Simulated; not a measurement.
# La on Mg(0001): change of the work function

Aim: the work function of Mg(0001) at several coverages of La (fcc site), and the dipole that each adsorbate carries.

Calculated with an electronic-structure code; plane-wave DFT, PBE, built-in PAW.

Report form: the programs' logs are mostly left out.

## 1. The starting structure

The cell holds 4 atoms: 4 Mg. Cell: a = 3.210 Å, b = 3.210 Å, c = 25.820 Å, α = 90.0°, β = 90.0°, γ = 60.0°. Vacuum lies along c.

## 2. The clean slab

The bare slab comes first, as the zero from which every change is counted. The two lowest layers are held at bulk places and the upper ones relax. The dipole correction removes the false field that a one-sided slab makes across the periodic vacuum, so each face gets a flat vacuum level of its own.

Input file input.yaml:

```yaml
crystal:
  lattice:
    - [3.21, 0.0, 0.0]
    - [1.605, 2.7799415461, 0.0]
    - [0.0, 0.0, 25.81956]
  atoms:
    - { symbol: Mg, position: [0.6666666667, 0.6666666667, 0.3485729424] }
    - { symbol: Mg, position: [0.0, 0.0, 0.4495243141] }
    - { symbol: Mg, position: [0.6666666667, 0.6666666667, 0.5504756859] }
    - { symbol: Mg, position: [0.0, 0.0, 0.6514270576] }
kpoints:
  mp_grid: { grid: [12, 12, 1] }
hamiltonian:
  xc: pbe
scf:
  occupations: { method: fermi_dirac, width: 0.1 }
  convergence: { dr2_threshold: 1.0e-08 }
efield:
  axis: 3
  dipole_correction: true
  ramp_position: 0.97
  ramp_width: 0.06
relax:
  f_tol: 0.02
  max_steps: 60
  constraints: [{ sites: [0, 1] }]
output:
  write_potential: true
  write_density: true
  volumetric_format: npy
```

Command:

```sh
> dft run input.yaml --threads 4 --pin off --max-ram 16384MiB --backend cpu --events-out ev --progress --plain --runs-dir out
```

It took 4.4 s on 4 threads of Arm Neoverse V1, shared host; peak memory 0.47 GiB.

Step by step:

```
step  energy less that of the first step (eV)  largest force component (eV/Å)
   1                                   0.0000                          0.0442
   2                                  -0.0007                          0.0154
```

The run keeps the 6 symmetry operations that it works with, so distortions that break them were not tested.

The atoms that moved most (Å):

```
atom     dx     dy     dz  length
 Mg4  0.000  0.000  0.029   0.029
 Mg3  0.000  0.000  0.005   0.005
```

The relaxed structure:

```cif
data_structure
_symmetry_space_group_name_H-M 'P 1'
_symmetry_Int_Tables_number 1
_cell_length_a 3.2100
_cell_length_b 3.2100
_cell_length_c 25.8196
_cell_angle_alpha 90.000
_cell_angle_beta 90.000
_cell_angle_gamma 60.000
_cell_volume 230.40
loop_
_atom_site_label
_atom_site_type_symbol
_atom_site_fract_x
_atom_site_fract_y
_atom_site_fract_z
_atom_site_occupancy
Mg1 Mg 0.66667 0.66667 0.34857 1
Mg2 Mg 0.00000 0.00000 0.44952 1
Mg3 Mg 0.66667 0.66667 0.55067 1
Mg4 Mg 0.00000 0.00000 0.65254 1
```

Numbers from this step:

| Quantity | Value |
| --- | --- |
| energy at zero smearing | -7694.5790 eV |
| work function, upper face | 3.787 eV |
| dipole along the normal | 2.19e-4 e·Å |

Running mean over 2.60652 Å of the planar mean; the ramp of the sawtooth is left out. Electron's electrostatic potential energy less the Fermi level against z:

z (Å), electron's electrostatic potential energy less the Fermi level (eV) and a bar from the least value:
```
      3.5       3.79 ##############################
      4.0       3.79 ##############################
      4.5       3.79 ##############################
      5.0       3.78 ##############################
      5.5       3.74 ##############################
      6.0       3.64 #############################
      6.5       3.35 ############################
      7.0       2.60 #########################
      7.5       0.69 ##################
      8.0      -2.09 ########
      8.5      -3.58 ##
      9.0      -4.02 
      9.5      -4.07 
     10.0      -4.04 
     10.5      -4.02 
     11.0      -4.01 
     11.5      -4.00 
     12.0      -3.99 
     12.5      -3.98 
     13.0      -3.98 
     13.5      -3.99 
     14.0      -4.00 
     14.5      -3.99 
     15.0      -3.95 
     15.5      -3.89 #
     16.0      -3.97 
     16.5      -4.06 
     17.0      -3.95 
     17.5      -3.30 ###
     18.0      -1.31 ###########
     18.5       1.45 #####################
     19.0       2.90 ###########################
     19.5       3.47 #############################
     20.0       3.68 ##############################
     20.5       3.75 ##############################
     21.0       3.78 ##############################
     21.5       3.78 ##############################
     22.0       3.79 ##############################
     22.5       3.79 ##############################
```

The relaxation took 2 steps and lowered the energy by 7.4e-4 eV; the largest force on the free atoms ends at 0.015 eV/Å.

The work function of the upper face is 3.79 eV.

## 3. The covered slab, k-mesh 4×4×1, coverage 0.111 ML

System of this step: La/Mg(0001). The cell holds 37 atoms: 36 Mg and 1 La. Its edges and angles: a = 9.630 Å, b = 9.630 Å, c = 28.916 Å, α = 90.0°, β = 90.0°, γ = 60.0°. Vacuum lies along c.

The clean slab as it ended is repeated in the plane and the adsorbate is set on one face; the cell's size fixes the coverage, and the k-mesh shrinks with it to keep the sampling density about even. Adsorbate and upper layers relax, since the dipole depends on the height.

Input file input.yaml:

```yaml
crystal:
  lattice:
    - [9.6299999999, 0.0, 0.0]
    - [4.815, 8.3398246384, 0.0]
    - [0.0, 0.0, 28.9163444637]
  atoms:
    - { symbol: Mg, position: [0.2222222222, 0.2222222222, 0.3112426611] }
    - { symbol: Mg, position: [0.0, 0.0, 0.4013826856] }
    - { symbol: Mg, position: [0.2222222222, 0.2222222222, 0.4916989938] }
    - { symbol: Mg, position: [0.0, 0.0, 0.582654796] }
    - { symbol: Mg, position: [0.2222222222, 0.5555555556, 0.3112426611] }
    - { symbol: Mg, position: [0.0, 0.3333333333, 0.4013826856] }
    - { symbol: Mg, position: [0.2222222222, 0.5555555556, 0.4916989938] }
    - { symbol: Mg, position: [0.0, 0.3333333333, 0.582654796] }
[... 25 atom lines left out ...]
    - { symbol: Mg, position: [0.6666666667, 0.6666666667, 0.4013826856] }
    - { symbol: Mg, position: [0.8888888889, 0.8888888889, 0.4916989938] }
    - { symbol: Mg, position: [0.6666666667, 0.6666666667, 0.582654796] }
    - { symbol: La, position: [0.1111111111, 0.1111111111, 0.6887573389] }
kpoints:
  mp_grid: { grid: [4, 4, 1] }
hamiltonian:
  xc: pbe
scf:
  occupations: { method: fermi_dirac, width: 0.1 }
  convergence: { dr2_threshold: 1.0e-08 }
efield:
  axis: 3
  dipole_correction: true
  ramp_position: 0.97
  ramp_width: 0.06
relax:
  f_tol: 0.02
  max_steps: 60
  constraints:
    - { sites: [0, 1, 4, 5, 8, 9, 12, 13, 16, 17, 20, 21, 24, 25, 28, 29, 32, 33] }
output:
  write_potential: true
  write_density: true
  volumetric_format: npy
```

Wall time 7.8 min (4 threads); peak memory 8.4 GiB; 24 min of CPU time.

The steps of the relaxation:

| step | energy less that of the first step (eV) | largest force component (eV/Å) |
| --- | --- | --- |
| 1 | 0.0000 | 1.2406 |
| 2 | -0.2157 | 0.9884 |
| 3 | -0.3674 | 0.4198 |
| 4 | -0.4544 | 0.1042 |
| 5 | -0.4895 | 0.0372 |
| 6 | -0.4934 | 0.0130 |

The run keeps the 6 symmetry operations that it works with, so distortions that break them were not tested.

The atoms that moved most (Å):

```csv
atom,dx,dy,dz,length
La37,0.000,0.000,-0.737,0.737
Mg4,-0.057,-0.033,-0.227,0.236
Mg16,0.057,-0.033,-0.227,0.236
Mg8,0.000,0.066,-0.227,0.236
Mg20,-0.066,-0.038,0.178,0.194
Mg32,0.066,-0.038,0.178,0.194
Mg24,0.000,0.076,0.178,0.194
Mg19,-0.005,-0.003,0.092,0.093
```

Final coordinates:

```
Mg La
1.0
     9.63000    0.00000    0.00000
     4.81500    8.33982    0.00000
     0.00000    0.00000   28.91634
Mg La
36 1
Direct
  0.22222 0.22222 0.31124
  0.00000 0.00000 0.40138
  0.22422 0.22422 0.48924
  0.99602 0.99602 0.57481
  0.22222 0.55556 0.31124
  0.00000 0.33333 0.40138
  0.22287 0.55523 0.49489
  0.99602 0.34129 0.57481
  0.22222 0.88889 0.31124
  0.00000 0.66667 0.40138
  0.22422 0.88489 0.48924
  0.99798 0.66768 0.58464
  0.55556 0.22222 0.31124
  0.33333 0.00000 0.40138
  0.55523 0.22287 0.49489
  0.34129 0.99602 0.57481
  0.55556 0.55556 0.31124
  0.33333 0.33333 0.40138
  0.55523 0.55523 0.49489
  0.32878 0.32878 0.58882
  0.55556 0.88889 0.31124
  0.33333 0.66667 0.40138
  0.55867 0.88733 0.49025
  0.32878 0.67578 0.58882
  0.88889 0.22222 0.31124
  0.66667 0.00000 0.40138
  0.88489 0.22422 0.48924
  0.66768 0.99798 0.58464
  0.88889 0.55556 0.31124
  0.66667 0.33333 0.40138
  0.88733 0.55867 0.49025
  0.67578 0.32878 0.58882
  0.88889 0.88889 0.31124
  0.66667 0.66667 0.40138
  0.88733 0.88733 0.49025
  0.66768 0.66768 0.58464
  0.11111 0.11111 0.66329
```

This step gave:

| Property | Result |
| --- | --- |
| energy at zero smearing | -75499.8040 eV |
| work function, upper face | 2.531 eV |
| work function, lower face | 3.740 eV |
| dipole along the normal | 0.5364 e·Å |
| step between the vacuum levels | -1.208 eV |

Running mean over 2.60652 Å of the planar mean; the ramp of the sawtooth is left out. Electron's electrostatic potential energy less the Fermi level against z:

```csv
z (Å),electron's electrostatic potential energy less the Fermi level (eV)
4,3.74
5,3.72
6,3.59
7,2.56
8,-2.10
9,-4.02
10,-4.04
11,-4.02
12,-4.01
13,-4.01
14,-4.01
15,-4.00
16,-3.84
17,-3.98
18,-2.26
19,0.835
20,1.43
21,2.15
22,2.47
23,2.52
24,2.53
25,2.53
```

The relaxation took 6 steps and lowered the energy by 0.49 eV; the largest force on the free atoms ends at 0.013 eV/Å.

The covered face has 2.53 eV, -1.26 eV against the clean one; the bare back face has moved by -0.05 eV, a measure of how thin the slab is.

## 4. The covered slab, k-mesh 6×6×1, coverage 0.25 ML

System of this step: La/Mg(0001). The cell holds 17 atoms: 16 Mg and 1 La. Its edges and angles: a = 6.420 Å, b = 6.420 Å, c = 28.916 Å, α = 90.0°, β = 90.0°, γ = 60.0°. Vacuum lies along c.

Another coverage, to see how the dipoles act on each other as their distance changes.

Input file input.yaml:

```yaml
crystal:
  lattice:
    - [6.4199999999, 0.0, 0.0]
    - [3.21, 5.5598830922, 0.0]
    - [0.0, 0.0, 28.9163444637]
  atoms:
    - { symbol: Mg, position: [0.3333333333, 0.3333333333, 0.3112426611] }
    - { symbol: Mg, position: [0.0, 0.0, 0.4013826856] }
    - { symbol: Mg, position: [0.3333333333, 0.3333333333, 0.4916989938] }
    - { symbol: Mg, position: [0.0, 0.0, 0.582654796] }
    - { symbol: Mg, position: [0.3333333333, 0.8333333333, 0.3112426611] }
    - { symbol: Mg, position: [0.0, 0.5, 0.4013826856] }
    - { symbol: Mg, position: [0.3333333333, 0.8333333333, 0.4916989938] }
    - { symbol: Mg, position: [0.0, 0.5, 0.582654796] }
    - { symbol: Mg, position: [0.8333333333, 0.3333333333, 0.3112426611] }
    - { symbol: Mg, position: [0.5, 0.0, 0.4013826856] }
    - { symbol: Mg, position: [0.8333333333, 0.3333333333, 0.4916989938] }
    - { symbol: Mg, position: [0.5, 0.0, 0.582654796] }
    - { symbol: Mg, position: [0.8333333333, 0.8333333333, 0.3112426611] }
    - { symbol: Mg, position: [0.5, 0.5, 0.4013826856] }
    - { symbol: Mg, position: [0.8333333333, 0.8333333333, 0.4916989938] }
    - { symbol: Mg, position: [0.5, 0.5, 0.582654796] }
    - { symbol: La, position: [0.1666666667, 0.1666666667, 0.6887573389] }
kpoints:
  mp_grid: { grid: [6, 6, 1] }
hamiltonian:
  xc: pbe
scf:
  occupations: { method: fermi_dirac, width: 0.1 }
  convergence: { dr2_threshold: 1.0e-08 }
efield:
  axis: 3
  dipole_correction: true
  ramp_position: 0.97
  ramp_width: 0.06
relax:
  f_tol: 0.02
  max_steps: 60
  constraints: [{ sites: [0, 1, 4, 5, 8, 9, 12, 13] }]
output:
  dos: { projected: true, e_range: [-8, 4] }
  write_potential: true
  write_density: true
  volumetric_format: npy
  elf: true
```

The job ended after 2.3 min (4 threads; peak memory 2.6 GiB; 9 min of CPU time).

Step by step:

| step | energy less that of the first step (eV) | largest force component (eV/Å) |
| --- | --- | --- |
| 1 | 0.0000 | 0.9617 |
| 2 | -0.1826 | 0.7491 |
| 3 | -0.3073 | 0.2455 |
| 4 | -0.3819 | 0.1701 |
| 5 | -0.4126 | 0.0923 |
| 6 | -0.4263 | 0.0611 |
| 7 | -0.4295 | 0.0078 |

Forces are held to the 6 operations that the run works with; a distortion that breaks them can't arise in this run.

The atoms that moved most (Å):

| atom | dx | dy | dz | length |
| --- | --- | --- | --- | --- |
| Mg16 | 0.000 | 0.000 | 0.934 | 0.934 |
| La17 | 0.000 | 0.000 | -0.538 | 0.538 |
| Mg8 | 0.000 | 0.024 | -0.113 | 0.116 |
| Mg12 | 0.021 | -0.012 | -0.113 | 0.116 |
| Mg4 | -0.021 | -0.012 | -0.113 | 0.116 |
| Mg15 | 0.000 | 0.000 | -0.050 | 0.050 |
| Mg3 | 0.021 | 0.012 | -0.019 | 0.031 |
| Mg7 | 0.000 | -0.024 | -0.019 | 0.031 |

The relaxed structure:

```cif
data_structure
_symmetry_space_group_name_H-M 'P 1'
_symmetry_Int_Tables_number 1
_cell_length_a 6.4200
_cell_length_b 6.4200
_cell_length_c 28.9163
_cell_angle_alpha 90.000
_cell_angle_beta 90.000
_cell_angle_gamma 60.000
_cell_volume 1032.15
loop_
_atom_site_label
_atom_site_type_symbol
_atom_site_fract_x
_atom_site_fract_y
_atom_site_fract_z
_atom_site_occupancy
Mg1 Mg 0.33333 0.33333 0.31124 1
Mg2 Mg 0.00000 0.00000 0.40138 1
Mg3 Mg 0.33547 0.33547 0.49103 1
Mg4 Mg 0.99781 0.99781 0.57873 1
Mg5 Mg 0.33333 0.83333 0.31124 1
Mg6 Mg 0.00000 0.50000 0.40138 1
Mg7 Mg 0.33547 0.82905 0.49103 1
Mg8 Mg 0.99781 0.50437 0.57873 1
Mg9 Mg 0.83333 0.33333 0.31124 1
Mg10 Mg 0.50000 0.00000 0.40138 1
Mg11 Mg 0.82905 0.33547 0.49103 1
Mg12 Mg 0.50437 0.99781 0.57873 1
Mg13 Mg 0.83333 0.83333 0.31124 1
Mg14 Mg 0.50000 0.50000 0.40138 1
Mg15 Mg 0.83333 0.83333 0.48996 1
Mg16 Mg 0.50000 0.50000 0.61496 1
La17 La 0.16667 0.16667 0.67014 1
```

Numbers from this step:

```yaml
energy_at_zero_smearing: -37026.9834 eV
work_function_upper_face: 2.338 eV
work_function_lower_face: 3.716 eV
dipole_along_the_normal: 0.2719 e·Å
step_between_the_vacuum_levels: -1.379 eV
```

Running mean over 2.60652 Å of the planar mean; the ramp of the sawtooth is left out. Table of electron's electrostatic potential energy less the Fermi level by z:

| z (Å) | electron's electrostatic potential energy less the Fermi level (eV) |
| --- | --- |
| 4 | 3.71 |
| 5 | 3.70 |
| 6 | 3.57 |
| 7 | 2.54 |
| 8 | -2.12 |
| 9 | -4.02 |
| 10 | -4.03 |
| 11 | -4.02 |
| 12 | -4.04 |
| 13 | -4.13 |
| 14 | -4.04 |
| 15 | -3.90 |
| 16 | -3.01 |
| 17 | -3.69 |
| 18 | -3.10 |
| 19 | -1.76 |
| 20 | -0.791 |
| 21 | 0.977 |
| 22 | 2.09 |
| 23 | 2.29 |
| 24 | 2.33 |
| 25 | 2.34 |

The density of states has structure finer than the step of the table below, so its rows give means over 0.25 eV, whole bins alone (the curve runs from -8 to 0.81 eV). Peaks (eV: height): 0.570: 203.

The density of states by energy, zero at the Fermi level; means over each step:

energy (eV), density of states (states/eV a cell) and a bar:
```
    -6.75          0 
    -6.50          1 
    -6.25          1 #
    -6.00          1 #
    -5.75          2 #
    -5.50          4 ##
    -5.25          3 ##
    -5.00          3 ##
    -4.75          3 ##
    -4.50          3 ##
    -4.25          4 ##
    -4.00          6 ####
    -3.75          5 ###
    -3.50          4 ###
    -3.25          4 ###
    -3.00          7 ####
    -2.75          7 #####
    -2.50          5 ###
    -2.25          5 ###
    -2.00          8 #####
    -1.75          9 #####
    -1.50          5 ###
    -1.25          7 ####
    -1.00         10 ######
    -0.75         10 ######
    -0.50          7 ####
    -0.25         11 #######
     0.00         12 ########
     0.25          9 ######
     0.50         48 ##############################
```

Projected DOS per atom over height of the atomic layer and energy from the Fermi level. Layers: Mg4 Mg4 Mg4 Mg3 Mg La from below.

Ten even steps from '0' (0 states/eV) to '9' (38 states/eV), each cell a mean:
```
000009
000001
000000
000000
000000
000000
000000
000000
000000
000000
000000
000000
000000
000000
000000
000000
000000
000000
000000
000000
000000
000000
```
Columns: height of the atomic layer (Å) from 9 to 19.4 (not evenly spaced); rows upwards: energy from the Fermi level (eV) from -7.96 to 0.745.

ELF in the ca plane at fractional y = 0.000, with atoms of Mg within 0.2 Å of it. It is the smooth field of the valence electrons, not physical close to the nuclei.

Ten even steps from '0' (0.00) to '9' (0.82), each cell a mean:
```
03444047778886124441364210000000000000000000
21221156655676312311464310000000000000000000
53112565311356631124553211000000000000000000
66666664100146666666543211100000000000000000
66666664100146666666543211100000000000000000
53112465321356631123553211000000000000000000
21231156655676312311464210000000000000000000
13444047778886124441364210000000000000000000
03334137788886134341363100000000000000000000
12442146777776214431442222100000000000000000
31111356544566411114533566421000000000000000
65434565310145554466424899741100000000000000
66766654200135566776325899842100000000000000
65444565310145554466424899741100000000000000
31111356544566411114533566421000000000000000
12442046777776214431442222100000000000000000
03334137788886134341363100000000000000000000
```
Columns run along c (16.0 Å, from fractional 0.37 to 0.92 of the cell), rows up along a (6.4 Å). Atoms in or near the plane, at fractional coordinates: Mg at (0.40, 0.00), Mg at (0.58, 0.00), Mg at (0.40, 0.50), Mg at (0.58, 0.50).

Valence density in the ca plane at fractional y = 0.000, with atoms of Mg within 0.2 Å of it. It is the smooth field of the valence electrons, not physical close to the nuclei.

Ten steps, logarithmic in the rise over the least value, from '0' (0 e/Å³) to '9' (24 e/Å³), each cell a mean:
```
04885100000000038961000000000000000000000000
01331000000000013420000000000000000000000000
00000000000000000000000000000000000000000000
00000000000000000000000000000000000000000000
00000000000000000000000000000000000000000000
00000000000000000000000000000000000000000000
01342000000000013420000000000000000000000000
04885100000000038961000000000000000000000000
15996100000000048972000000000000000000000000
02674000000000025641000000000000000000000000
00111000000000001110001111100000000000000000
00000000000000000000011232100000000000000000
00000000000000000000012333210000000000000000
00000000000000000000011232100000000000000000
00111000000000001110001111100000000000000000
02663000000000025641000000000000000000000000
15996100000000149972000000000000000000000000
```
Columns run along c (16.0 Å, from fractional 0.37 to 0.92 of the cell), rows up along a (6.4 Å). Atoms in or near the plane, at fractional coordinates: Mg at (0.40, 0.00), Mg at (0.58, 0.00), Mg at (0.40, 0.50), Mg at (0.58, 0.50).

Electrostatic potential energy in the ca plane at fractional y = 0.000, with atoms of Mg within 0.2 Å of it. With pseudopotentials it is smooth inside the atoms' cores, unlike the true potential.

Values in eV, 9 rows by 16 columns, each cell a mean:
```
-18 -28   0   1   2 -13 -33  -1   3   3   3   3   3   3   3   4
 -1  -2   1  -3   0   0  -3   3   4   4   4   3   3   3   3   4
  1   0   1  -4  -1   1   0   3   4   4   4   3   3   3   3   4
-13 -21   0   1   1  -9 -25   0   4   3   3   3   3   3   3   4
-26 -39  -1   2   2 -19 -44  -3   1   0   2   3   3   3   3   4
 -7 -12   1   0   1  -4 -12  -1  -7  -6   0   3   3   3   3   4
  1   1   1  -4  -1   2   2   0 -17 -15  -1   2   3   3   3   4
 -3  -6   1  -2   0  -1  -5   0 -10  -9   0   3   3   3   3   4
-24 -35   0   2   2 -16 -40  -2   0  -1   2   3   3   3   3   4
```
Columns run along c (16.0 Å, from fractional 0.37 to 0.92 of the cell; values clipped at the 3rd and 97th percentile), rows up along a (6.4 Å). Atoms in or near the plane, at fractional coordinates: Mg at (0.40, 0.00), Mg at (0.58, 0.00), Mg at (0.40, 0.50), Mg at (0.58, 0.50).

The relaxation took 7 steps and lowered the energy by 0.43 eV; the largest force on the free atoms ends at 0.0078 eV/Å.

By hand: a sheet of dipoles makes a step −p/(ε₀A) in the electron's potential. With e/ε₀ = 180.95 V·Å, p = 0.2719 e·Å and A = 35.69 Å², that is −180.95 × (0.2719) / 35.69 = -1.379 eV, and the two vacuum levels of the run differ by -1.379 eV.

The covered face has 2.34 eV, -1.45 eV against the clean one; the bare back face has moved by -0.08 eV, a measure of how thin the slab is.

## 5. Work function against coverage

This step: plane-wave DFT, PBE, built-in PAW; work function against coverage.

The runs are now put side by side.

Numbers from this step:

```yaml
work_function_of_the_clean_face: 3.787 eV
largest_change_of_the_work_function: -1.450 eV
```

The work function of the covered face by coverage:

```csv
coverage (adsorbates/nm²),work function of the covered face (eV)
0.00,3.79
1.25,2.53
2.80,2.34
```

The dipole per adsorbate comes from the change of the cell's dipole. Coverage, by row:

```
coverage (1/nm²)  coverage (ML)  work function (eV)  change (eV)  dipole per adsorbate, positive end outwards (debye)  mean height of the added atoms over the highest substrate atom (Å)
           1.245         0.1111               2.531       -1.256                                                2.567                                                               2.153
           2.802           0.25               2.338        -1.45                                                1.302                                                               1.596
```

## 6. Outcome

| Item | Value |
| --- | --- |
| work function of the clean face | 3.79 eV |
| work function at 0.11 ML | 2.53 eV |
| work function at 0.25 ML | 2.34 eV |
| dipole per adsorbate at 0.11 ML, positive end outwards | 2.57 D |

La lowers the work function of Mg(0001) at the lowest coverage, by 1.26 eV: the adsorbate layer has its positive end outwards. The slab has 4 layers, at the tabulated experimental lattice constant, one starting site was run, and quantum-size effects of a slab this thin can reach one or two tenths of an eV. The main runs have no spin polarisation; a magnetic state could lie lower and would change these results.

[Logs are printed without paths, hosts, clocks, repeated set-up lines and the standing remarks that a program may print on its own settings, such as how far it seeks lower states.]

[Hosts, paths, dates, database ids (printed as entryN), source tags and the programs' standing remarks are cut or masked in the printed files.]

[Maps of the electrostatic potential energy from the program leave out the sawtooth potential of an applied field or a dipole correction, so their vacuum need not be flat; planar profiles and work functions include it.]

[The density of states shown here was stored with 400 of the rows of the run's finer table, so its peaks can read low, often by over a quarter, or be missed, and its means over a window can be off by a tenth or more.]
